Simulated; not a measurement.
# Zr2SbSN (built on the sites of a database entry of Zr2SN2): the cell at rest

Task: relax Zr2SbSN (built on the sites of a database entry of Zr2SN2) tightly.

Main program and level: unnamed code; DFT PBEsol, scalar-relativistic, plane waves, PseudoDojo norm-conserving pseudopotentials.

This is a report of a sequence of runs, with most program output left out.

The structure was built from a prototype and need not be the compound's stable phase.

**1. Starting point**

It takes space group P3m1 (No. 156, trigonal). The conventional cell has a = 3.772 Å, b = 3.772 Å, c = 6.709 Å, α = 90.00°, β = 90.00°, γ = 120.00°. Nearest to Zr lie 3 N at 2.26 Å and 1 Sb at 2.34 Å and 3 S at 2.87 Å. Nearest to Zr lie 3 Sb at 2.26 Å and 1 N at 2.34 Å and 3 S at 2.87 Å. Nearest to S lie 6 Zr at 2.87 Å. Nearest to Sb lie 4 Zr at 2.26 to 2.34 Å. N has 4 Zr at 2.26 to 2.34 Å nearest. Farther neighbours and most contacts between anions are not listed.

**2. A coarse first look**

A quick single point on a coarse mesh tells whether the cell has a gap and how far it is from rest, which sets the k mesh and smearing that follow.

The input, input.yaml:

```yaml
crystal:
  lattice:
    - [3.7718, 0.0, 0.0]
    - [-1.8859, 3.26648, 0.0]
    - [0.0, 0.0, 6.70868]
  atoms:
    - { symbol: Zr, position: [0.6666666667, 0.3333333333, 0.2793] }
    - { symbol: Zr, position: [0.3333333333, 0.6666666667, 0.7207] }
    - { symbol: S, position: [0.0, 0.0, 0.0] }
    - { symbol: Sb, position: [0.6666666667, 0.3333333333, 0.6287] }
    - { symbol: "N", position: [0.3333333333, 0.6666666667, 0.3713] }
kpoints:
  mp_grid: { grid: [6, 6, 4] }
hamiltonian:
  xc: pbesol
  pseudopotentials: { kind: nc, accuracy: standard }
scf:
  occupations: { method: gaussian, width: 0.1 }
output:
  forces: true
  stress: true
  eigenvalues: true
```

Started as:

```bash
dft run input.yaml --threads 4 --pin off --max-ram 14336MiB --backend cpu --events-out ev --progress --plain --runs-dir out
```

The job ended after 6 s (4 threads of Arm Neoverse V1, shared host; peak memory 0.6 GiB; 23 s of CPU time).

Numbers from this step:

| Quantity | Value |
| --- | --- |
| pressure | 46.67 GPa |
| volume per atom | 16.53 Å³ |
| gap on the k-mesh | 0 eV |

The coarse mesh shows no gap and a pressure of 46.7 GPa.

**3. Rough relaxation**

A rough relaxation comes first, because large forces or stress need no tight tolerances yet.

Edit input.yaml of step 2 so:

```diff
@@ -22 +22,6 @@
   eigenvalues: true
+relax:
+  adjacent_minimum: "off"
+  f_tol: 0.05
+  max_steps: 80
+  cell: { stress_tol: 0.5 }
```

The job ended after 1.9 min (4 threads; peak memory 0.72 GiB; 7.4 min of CPU time).

Step by step:

```
step  energy less that of the first step (eV)  largest force component (eV/Å)  pressure (GPa)  volume (Å³)
   1                                   0.0000                          6.9805           46.67        82.65
   2                                  -3.6285                          4.1190           12.45        93.14
   3                                  -4.9084                          2.9721            0.55        96.88
   4                                  -5.8931                          2.8159           -4.32        96.89
   5                                  -6.9053                          2.8114           -6.66        95.49
   6                                  -7.8862                          2.1714           -2.83        92.28
   7                                  -8.5458                          1.0965            3.73        90.61
   8                                  -8.8353                          0.5418            0.93        92.23
   9                                  -8.9625                          0.3900           -1.44        91.60
  10                                  -8.9780                          0.2359           -0.55        90.77
  11                                  -8.9810                          0.0237            0.19        90.43
 12*                                  -9.2015                          0.0274            3.48        90.43
  13                                  -9.3232                          0.5200           -1.32        93.77
  14                                  -9.3732                          0.5139           -0.14        93.07
  15                                  -9.3933                          0.1591            0.12        93.41
  16                                  -9.3950                          0.0227           -0.04        93.40
 17*                                  -9.3968                          0.0227            0.00        93.40
```

Relaxation steps marked * repeat the geometry before them on a plane-wave basis chosen anew for their cell, so energy and pressure can jump there.

The run keeps the 6 symmetry operations that it works with, so distortions that break them were not tested.

```
     cell as run  before  after   change
           a (Å)   3.772  3.461   -8.3 %
           b (Å)   3.772  3.461   -8.3 %
           c (Å)   6.709  9.005  +34.2 %
volume (Å³/atom)   16.53  18.68  +13.0 %
```

The atoms that moved most (Å, as changes of fractional coordinates times the final cell):

```
atom     dx     dy      dz  length
 Zr2  0.000  0.000   1.061   1.061
  N5  0.000  0.000  -0.650   0.650
 Sb4  0.000  0.000  -0.323   0.323
 Zr1  0.000  0.000  -0.270   0.270
  S3  0.000  0.000   0.182   0.182
```

Final coordinates:

```cif
data_structure
_symmetry_space_group_name_H-M 'P 1'
_symmetry_Int_Tables_number 1
_cell_length_a 3.4606
_cell_length_b 3.4606
_cell_length_c 9.0054
_cell_angle_alpha 90.000
_cell_angle_beta 90.000
_cell_angle_gamma 120.000
_cell_volume 93.40
loop_
_atom_site_label
_atom_site_type_symbol
_atom_site_fract_x
_atom_site_fract_y
_atom_site_fract_z
_atom_site_occupancy
Zr1 Zr 0.66667 0.33333 0.24937 1
Zr2 Zr 0.33333 0.66667 0.83852 1
S3 S 0.00000 0.00000 0.02021 1
Sb4 Sb 0.66667 0.33333 0.59280 1
N5 N 0.33333 0.66667 0.29910 1
```

Numbers from this step:

* pressure: 0.003704 GPa
* volume per atom: 18.68 Å³

In this step the volume went from 16.53 to 18.68 Å³/atom.

**4. Bringing the structure to rest**

The cell and atoms are relaxed, since residual forces and stress would shift the frequencies.

The input, input.yaml:

```yaml
crystal:
  lattice:
    - [3.4605987078, 0.0, 0.0]
    - [-1.7302993539, 2.9969663933, 0.0]
    - [0.0, 0.0, 9.0053794621]
  atoms:
    - { symbol: Zr, position: [0.6666666667, 0.3333333333, 0.2493697953] }
    - { symbol: Zr, position: [0.3333333333, 0.6666666667, 0.8385181808] }
    - { symbol: S, position: [0.0, 0.0, 0.0202133913] }
    - { symbol: Sb, position: [0.6666666667, 0.3333333333, 0.5928017375] }
    - { symbol: "N", position: [0.3333333333, 0.6666666667, 0.2990968951] }
kpoints:
  mp_grid: { grid: [12, 12, 4] }
hamiltonian:
  xc: pbesol
  pseudopotentials: { kind: nc, accuracy: standard }
scf:
  occupations: { method: gaussian, width: 0.1 }
output:
  forces: true
  stress: true
  eigenvalues: true
  write_density: true
  write_potential: true
  elf: true
  volumetric_format: npy
relax:
  adjacent_minimum: "off"
  f_tol: 0.005
  max_steps: 80
  cell: { stress_tol: 0.05 }
```

It took 2.3 min on 4 threads; peak memory 0.99 GiB; 8.9 min of CPU time.

The steps of the relaxation:

```
step  energy less that of the first step (eV)  largest force component (eV/Å)  pressure (GPa)  volume (Å³)
   1                                   0.0000                          0.0739           -0.10        93.40
   2                                  -0.0009                          0.1106           -0.15        93.50
   3                                  -0.0013                          0.0473            0.10        93.26
   4                                  -0.0016                          0.0067            0.01        93.37
   5                                  -0.0016                          0.0024            0.00        93.38
  6*                                  -0.0016                          0.0024            0.00        93.38
```

Relaxation steps marked * repeat the geometry before them on a plane-wave basis chosen anew for their cell, so energy and pressure can jump there.

The run keeps the 6 symmetry operations that it works with, so distortions that break them were not tested.

```
conventional cell, symmetrised  before  after  change
                         a (Å)   3.461  3.452  -0.3 %
                         b (Å)   3.461  3.452  -0.3 %
                         c (Å)   9.005  9.051  +0.5 %
              volume (Å³/atom)   18.68  18.68  -0.0 %
```

The atoms that moved most (Å, as changes of fractional coordinates times the final cell):

```
atom     dx     dy      dz  length
 Zr1  0.000  0.000  -0.011   0.011
 Zr2  0.000  0.000   0.009   0.009
  S3  0.000  0.000   0.006   0.006
```

The relaxed structure:

```cif
data_structure
_symmetry_space_group_name_H-M 'P 1'
_symmetry_Int_Tables_number 1
_cell_length_a 3.4516
_cell_length_b 3.4516
_cell_length_c 9.0511
_cell_angle_alpha 90.000
_cell_angle_beta 90.000
_cell_angle_gamma 120.000
_cell_volume 93.38
loop_
_atom_site_label
_atom_site_type_symbol
_atom_site_fract_x
_atom_site_fract_y
_atom_site_fract_z
_atom_site_occupancy
Zr1 Zr 0.66667 0.33333 0.24818 1
Zr2 Zr 0.33333 0.66667 0.83955 1
S3 S 0.00000 0.00000 0.02088 1
Sb4 Sb 0.66667 0.33333 0.59283 1
N5 N 0.33333 0.66667 0.29855 1
```

This step gave:

```
pressure : 0.002186 GPa
```

ELF in the ac plane at fractional y = 0.333, with atoms of Zr and Sb within 0.2 Å of it. It is the smooth field of the valence electrons, not physical close to the nuclei.

Values, 24 rows by 14 columns, each cell a mean:
```
0.59 0.66 0.69 0.68 0.62 0.51 0.35 0.18 0.11 0.09 0.09 0.15 0.27 0.43
0.25 0.27 0.29 0.28 0.26 0.23 0.20 0.17 0.16 0.15 0.15 0.16 0.18 0.21
0.14 0.17 0.20 0.19 0.15 0.13 0.14 0.20 0.26 0.30 0.29 0.22 0.16 0.13
0.18 0.27 0.33 0.30 0.21 0.15 0.16 0.27 0.39 0.46 0.44 0.32 0.20 0.15
0.16 0.22 0.27 0.25 0.18 0.15 0.20 0.37 0.51 0.58 0.55 0.43 0.27 0.17
0.16 0.14 0.14 0.14 0.15 0.21 0.34 0.53 0.62 0.65 0.64 0.57 0.43 0.27
0.32 0.23 0.19 0.20 0.28 0.40 0.51 0.53 0.51 0.49 0.49 0.52 0.53 0.47
0.47 0.39 0.33 0.36 0.45 0.48 0.41 0.31 0.30 0.31 0.31 0.30 0.36 0.45
0.44 0.43 0.38 0.40 0.45 0.38 0.27 0.35 0.37 0.28 0.33 0.38 0.28 0.31
0.40 0.39 0.33 0.36 0.41 0.33 0.27 0.42 0.20 0.02 0.06 0.37 0.34 0.28
0.42 0.34 0.24 0.28 0.40 0.38 0.29 0.37 0.38 0.27 0.32 0.40 0.30 0.33
0.43 0.25 0.14 0.18 0.36 0.49 0.45 0.34 0.31 0.33 0.32 0.32 0.40 0.49
0.26 0.12 0.07 0.09 0.20 0.40 0.58 0.65 0.64 0.62 0.63 0.65 0.63 0.51
0.13 0.11 0.10 0.10 0.12 0.18 0.31 0.48 0.57 0.60 0.59 0.52 0.39 0.24
0.21 0.32 0.39 0.36 0.26 0.16 0.12 0.14 0.18 0.22 0.20 0.15 0.12 0.12
0.32 0.56 0.65 0.62 0.42 0.19 0.13 0.32 0.54 0.65 0.61 0.41 0.20 0.13
0.29 0.56 0.70 0.65 0.40 0.21 0.37 0.74 0.81 0.75 0.78 0.79 0.56 0.24
0.21 0.42 0.59 0.52 0.28 0.26 0.61 0.82 0.46 0.12 0.24 0.74 0.77 0.40
0.14 0.23 0.34 0.29 0.16 0.22 0.60 0.84 0.62 0.33 0.46 0.80 0.76 0.38
0.09 0.13 0.16 0.15 0.10 0.11 0.31 0.66 0.79 0.81 0.81 0.72 0.48 0.18
0.19 0.26 0.30 0.29 0.22 0.14 0.10 0.19 0.32 0.40 0.37 0.24 0.13 0.11
0.50 0.60 0.64 0.62 0.55 0.40 0.23 0.10 0.07 0.06 0.06 0.08 0.16 0.31
0.69 0.76 0.79 0.78 0.73 0.61 0.40 0.17 0.08 0.06 0.07 0.13 0.29 0.51
0.73 0.80 0.82 0.81 0.76 0.64 0.44 0.20 0.10 0.06 0.08 0.15 0.32 0.54
```
Columns run along a (3.5 Å), rows up along c (9.1 Å). Atoms in or near the plane, at fractional coordinates: Zr at (0.67, 0.25), Sb at (0.67, 0.59).

Valence density in the ac plane at fractional y = 0.333, with atoms of Zr and Sb within 0.2 Å of it. It is the smooth field of the valence electrons, not physical close to the nuclei.

Ten steps, logarithmic in the rise over the least value, from '0' (0.1 e/Å³) to '9' (8.0 e/Å³), each cell a mean:
```
33333211000012
23332211000011
23333211100112
33443211111112
23332221111112
22222222222222
21111223333332
21112235676543
22112358999864
22112359968974
21112358999964
10001235666543
00000123333321
00000011222211
11111111222211
22222224565432
33333357888764
33333468756875
22222358877874
11111246777653
11111123344321
22222211111111
33333211000012
33443221000012
```
Columns run along a (3.5 Å), rows up along c (9.1 Å). Atoms in or near the plane, at fractional coordinates: Zr at (0.67, 0.25), Sb at (0.67, 0.59).

Electrostatic potential energy in the ac plane at fractional y = 0.333, with atoms of Zr and Sb within 0.2 Å of it. With pseudopotentials it is smooth inside the atoms' cores, unlike the true potential.

Ten even steps from '0' (-78 eV) to '9' (16 eV), each cell a mean:
```
99999999999999
99999999999999
88888999999999
88888999999999
88888999999999
99999999999999
99999999888999
99999987777788
99999877999868
99999868989967
99999877999868
99999987666789
99999999988999
99999999999999
99999999989999
99999988766789
99999874101368
99999861000047
99999862000147
99999886433578
99999998878889
99999999999999
99999999999999
99999999999999
```
Columns run along a (3.5 Å; values clipped at the 3rd and 97th percentile), rows up along c (9.1 Å). Atoms in or near the plane, at fractional coordinates: Zr at (0.67, 0.25), Sb at (0.67, 0.59).

In this step the volume went from 18.68 to 18.68 Å³/atom.

**5. Tight relaxation**

Phonons need a cell at rest on their own settings, so the relaxation is repeated with tight tolerances on forces and stress on the k mesh and occupations of the first response run.

The input, input.yaml:

```yaml
crystal:
  lattice:
    - [3.4515939195, 0.0, 0.0]
    - [-1.7257969598, 2.9891680178, 0.0]
    - [0.0, 0.0, 9.0510597996]
  atoms:
    - { symbol: Zr, position: [0.6666666667, 0.3333333333, 0.2481805227] }
    - { symbol: Zr, position: [0.3333333333, 0.6666666667, 0.8395522761] }
    - { symbol: S, position: [0.0, 0.0, 0.0208798051] }
    - { symbol: Sb, position: [0.6666666667, 0.3333333333, 0.5928349523] }
    - { symbol: "N", position: [0.3333333333, 0.6666666667, 0.2985524438] }
kpoints:
  mp_grid: { grid: [12, 12, 4] }
hamiltonian:
  xc: pbesol
  pseudopotentials: { kind: nc, accuracy: standard }
scf:
  occupations: { method: methfessel_paxton, width: 0.2 }
output:
  forces: true
  stress: true
  eigenvalues: true
relax:
  adjacent_minimum: "off"
  f_tol: 0.001
  max_steps: 60
  cell: { stress_tol: 0.01 }
```

It took 84 s on 4 threads; peak memory 0.98 GiB; 5.5 min of CPU time.

Little changed from the start: no atom moved by 0.005 Å and no cell edge by 0.1 %.

Numbers from this step:

```yaml
pressure: 0.002690 GPa
```

The largest force component left is 0.72 meV/Å and the pressure is 0.003 GPa, within the tolerances set. The cell now holds 18.68 Å³/atom.

**6. Summary of results**

* space group after relaxation (within 0.01 Å): P3m1
* lattice constant a: 3.451 Å
* lattice constant b: 3.451 Å
* lattice constant c: 9.054 Å
* volume per atom: 18.7 Å³

What this shows: The largest force component left is 0.72 meV/Å and the pressure is 0.003 GPa, within the tolerances set. The cell now holds 18.68 Å³/atom. The relaxation keeps the symmetry of its start, so it says nothing on stability against lower symmetry. Spin-orbit coupling is left out, which can matter for the heavy elements here. The starting cell was built on a prototype and not taken from a measurement, so the phase need not exist.

[Logs are printed without paths, hosts, clocks, repeated set-up lines and the standing remarks that a program may print on its own settings, such as how far it seeks lower states.]

[Hosts, paths, dates, database ids (printed as entryN), source tags and the programs' standing remarks are cut or masked in the printed files.]
